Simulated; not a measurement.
# Narrow GaN nanotubes: metal or semiconductor?

Which of these narrow tubes have a gap, and how does it change with the diameter?

How it was computed: unnamed code, plane waves with PAW datasets, Fermi-Dirac smearing of 0.05 eV, PBE, about 7 Å of vacuum, atoms and period relaxed. Diameters are those of the rolled flat sheet, a√(n² + nm + m²)/π with a = 3.21 Å.

What came out:

```tsv
(n,m)	diameter (Å)	(n − m) mod 3	gap (eV)
(4,0)	4.09	1	1.66
(5,0)	5.11	2	1.70
(6,0)	6.13	0	1.81
(7,0)	7.15	1	1.93
(8,0)	8.17	2	1.92
(9,0)	9.20	0	1.95
```

What this shows: The gap runs from 1.66 to 1.95 eV, largest for (9,0). 0 of 6 have no gap; it is 1.66 eV in the narrowest tube and 1.95 eV in the widest.

What the numbers leave out: Kohn-Sham gaps of isolated tubes; no spin, no spin-orbit coupling, no excitons. Runs on some systems are kept out of this data set and are not in the table, so it may lack members of the series.

Wall times in the study that this comes from, which may hold more runs than are used here (PBE, GaN, k-mesh 1×1×15, cutoff 420 eV), on shared hosts:

| run | atoms | hardware | wall time |
| --- | --- | --- | --- |
| cell relaxation | 16 | 4 threads of Intel Xeon Platinum 8375C at 2.90GHz (Ice Lake) | 61 s |
| SCF, bands and DOS | 16 | 4 threads of Intel Xeon Platinum 8375C at 2.90GHz (Ice Lake) | 52 s |
| cell relaxation | 20 | 4 threads of Arm Neoverse N1 | 3.4 min |
| SCF, bands and DOS | 20 | 4 threads of Arm Neoverse N1 | 5.4 min |
| cell relaxation | 24 | 4 threads of Arm Neoverse V1 | 2.6 min |
| SCF, bands and DOS | 24 | 4 threads of Arm Neoverse V1 | 5.6 min |
| cell relaxation | 28 | 4 threads of Arm Neoverse N1 | 6.5 min |
| SCF, bands and DOS | 28 | 4 threads of Arm Neoverse N1 | 14 min |
| cell relaxation | 32 | 4 threads of Arm Neoverse V1 | 4.4 min |
| SCF, bands and DOS | 32 | 4 threads of Arm Neoverse V1 | 9.4 min |
| cell relaxation | 36 | 4 threads of Arm Neoverse V1 | 6.8 min |
| SCF, bands and DOS | 36 | 4 threads of Arm Neoverse V1 | 17 min |

[Logs are printed without paths, hosts, clocks, repeated set-up lines and the standing remarks that a program may print on its own settings, such as how far it seeks lower states.]
